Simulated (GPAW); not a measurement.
Computed results, one entry a study.

```cif
data_nise2
_symmetry_space_group_name_H-M 'P 1'
_symmetry_Int_Tables_number 1
_cell_length_a 3.4513
_cell_length_b 3.4513
_cell_length_c 13.9000
_cell_angle_alpha 90.000
_cell_angle_beta 90.000
_cell_angle_gamma 120.000
_cell_volume 143.39
loop_
_atom_site_label
_atom_site_type_symbol
_atom_site_fract_x
_atom_site_fract_y
_atom_site_fract_z
_atom_site_occupancy
Ni1 Ni 0.00000 0.00000 0.50000 1
Se2 Se 0.33333 0.66667 0.58771 1
Se3 Se 0.66667 0.33333 0.41229 1
_calc_subject 'How the form of the self-energy moves the gap of NiSe2 (1T monolayer)'
_calc_method 'DFT, LDA, plane waves, PAW (and 3 further levels or steps)'
_calc_program 'GPAW 26.7.0'
_calc_settings_of_one_run 'cutoff 600 eV, GPAW PAW setups 1.2.1 data release, 9×9×1 k-mesh, nbands 242'
_calc_cost '4 runs, 16 min in all on 8 MPI ranks of Arm Neoverse V1, shared host (the runs of this entry)'
_calc_notes 'This run has no spin polarisation, although Ni can carry a moment. The structure was relaxed with LDA. Limits: no spin polarisation; no spin-orbit coupling. Bands and cutoff are finite, so the gap is not at the basis limit. The miss can reach some tenths of an eV and take either sign; the mesh is an error of its own. The program warns of a poor linear fit in the extrapolation of some level, so the extrapolated values are rough. The runs have no spin polarisation. For a closed low-spin shell that is the natural state; where a d or f shell is open it is a constraint, and the gap is then not the crystal’s own.'
_calc_one_shot_hse06 '0.388 eV'
_calc_g0w0_extrapolated_in_the_cutoff '1.094 eV'
_calc_one_shot_pbe0 '0.934 eV'
_calc_known_limits 'not at the basis limit; no spin polarisation; d states lean on the start; no spin-orbit coupling'
```

[Paths, hosts, dates, memory and timing lines, banners, echoed tables and standing remarks are left out of the program output.]

[Logs are printed without paths, hosts, clocks, repeated set-up lines and the standing remarks that a program may print on its own settings, such as how far it seeks lower states.]

[Runs of the session that timed out or met a known fault of the program may be left out.]

[Hosts, paths, dates, database ids (printed as entryN), source tags and the programs' standing remarks are cut or masked in the printed files.]
